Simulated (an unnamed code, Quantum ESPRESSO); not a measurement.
Entries from a set of simulations; values are calculated unless marked as measured.

**Evanescent states of BeSe, zinc blende type, lattice constant set to 5.335 Å**

It takes space group F-43m (No. 216, cubic). The conventional cell has a = 5.335 Å, b = 5.335 Å, c = 5.335 Å, α = 90.00°, β = 90.00°, γ = 90.00°. Nearest to Be lie 4 Se at 2.31 Å. Nearest to Se lie 4 Be at 2.31 Å. Farther neighbours and most contacts between anions are not listed.

| Quantity | Value |
| --- | --- |
| method | plane-wave DFT, PBE, GBRV ultrasoft pseudopotentials (and 2 further levels or steps) |
| program | Quantum ESPRESSO 7.5 and the unnamed code |
| settings of one run | cutoff 40 Ry, fixed occupations, nbnd 14, SCF threshold 1.00e-9 Ry, gbrv-pbe-1.5 potentials, 6×6×6 k-mesh |
| notes | The structure was built from a prototype and need not be the compound’s stable phase. A semilocal gap is too small, often by a third to a half and by more in narrow-gap crystals, so real barriers decay faster. Spin-orbit coupling is left out; depending on the atoms that carry the levels of interest, it can split and shift them by tens to hundreds of meV. |
| gap on the SCF mesh | 2.84 eV |
| smallest κ at mid-gap among the four k points, at the zone centre | 0.218 Å⁻¹ |
| peak of the smallest κ in the stop band at the zone centre | 0.222 Å⁻¹ |
| peak of the smallest κ in the stop band at (1/2, 0) | 0.314 Å⁻¹ |
| peak of the smallest κ in the stop band at (1/4, 0) | 0.312 Å⁻¹ |
| energy of the peak at the zone centre, over the highest filled level | 1.76 eV |
| peak at the zone centre by the unnamed code | 0.222 Å⁻¹ |

With a gap of 2.84 eV on the mesh, the smallest κ at mid-gap among the four k points, at the zone centre is 0.218 Å⁻¹ (PBE, GBRV ultrasoft). For a barrier with the Fermi level at mid-gap the slowest state found, at the zone centre, loses a factor of ten in probability every 5.3 Å or so.

Wall times in the study that this comes from, which may hold more runs than are used here (PBE, BeSe, 4 atoms), on shared hosts:

| program | run | k-mesh | cutoff | hardware | wall time |
| --- | --- | --- | --- | --- | --- |
| unnamed code | SCF and transmission | 6×6×6 | 420 eV | 2 threads of Arm Neoverse V2 | 13 s |

Each time is that of one step. Some steps read the files of earlier runs, which need not all be listed here.

[Hosts, paths, dates, database ids (printed as entryN), source tags and the programs' standing remarks are cut or masked in the printed files.]

[Maps of the electrostatic potential energy from the unnamed code leave out the sawtooth potential of an applied field or a dipole correction, so their vacuum need not be flat; planar profiles and work functions include it.]
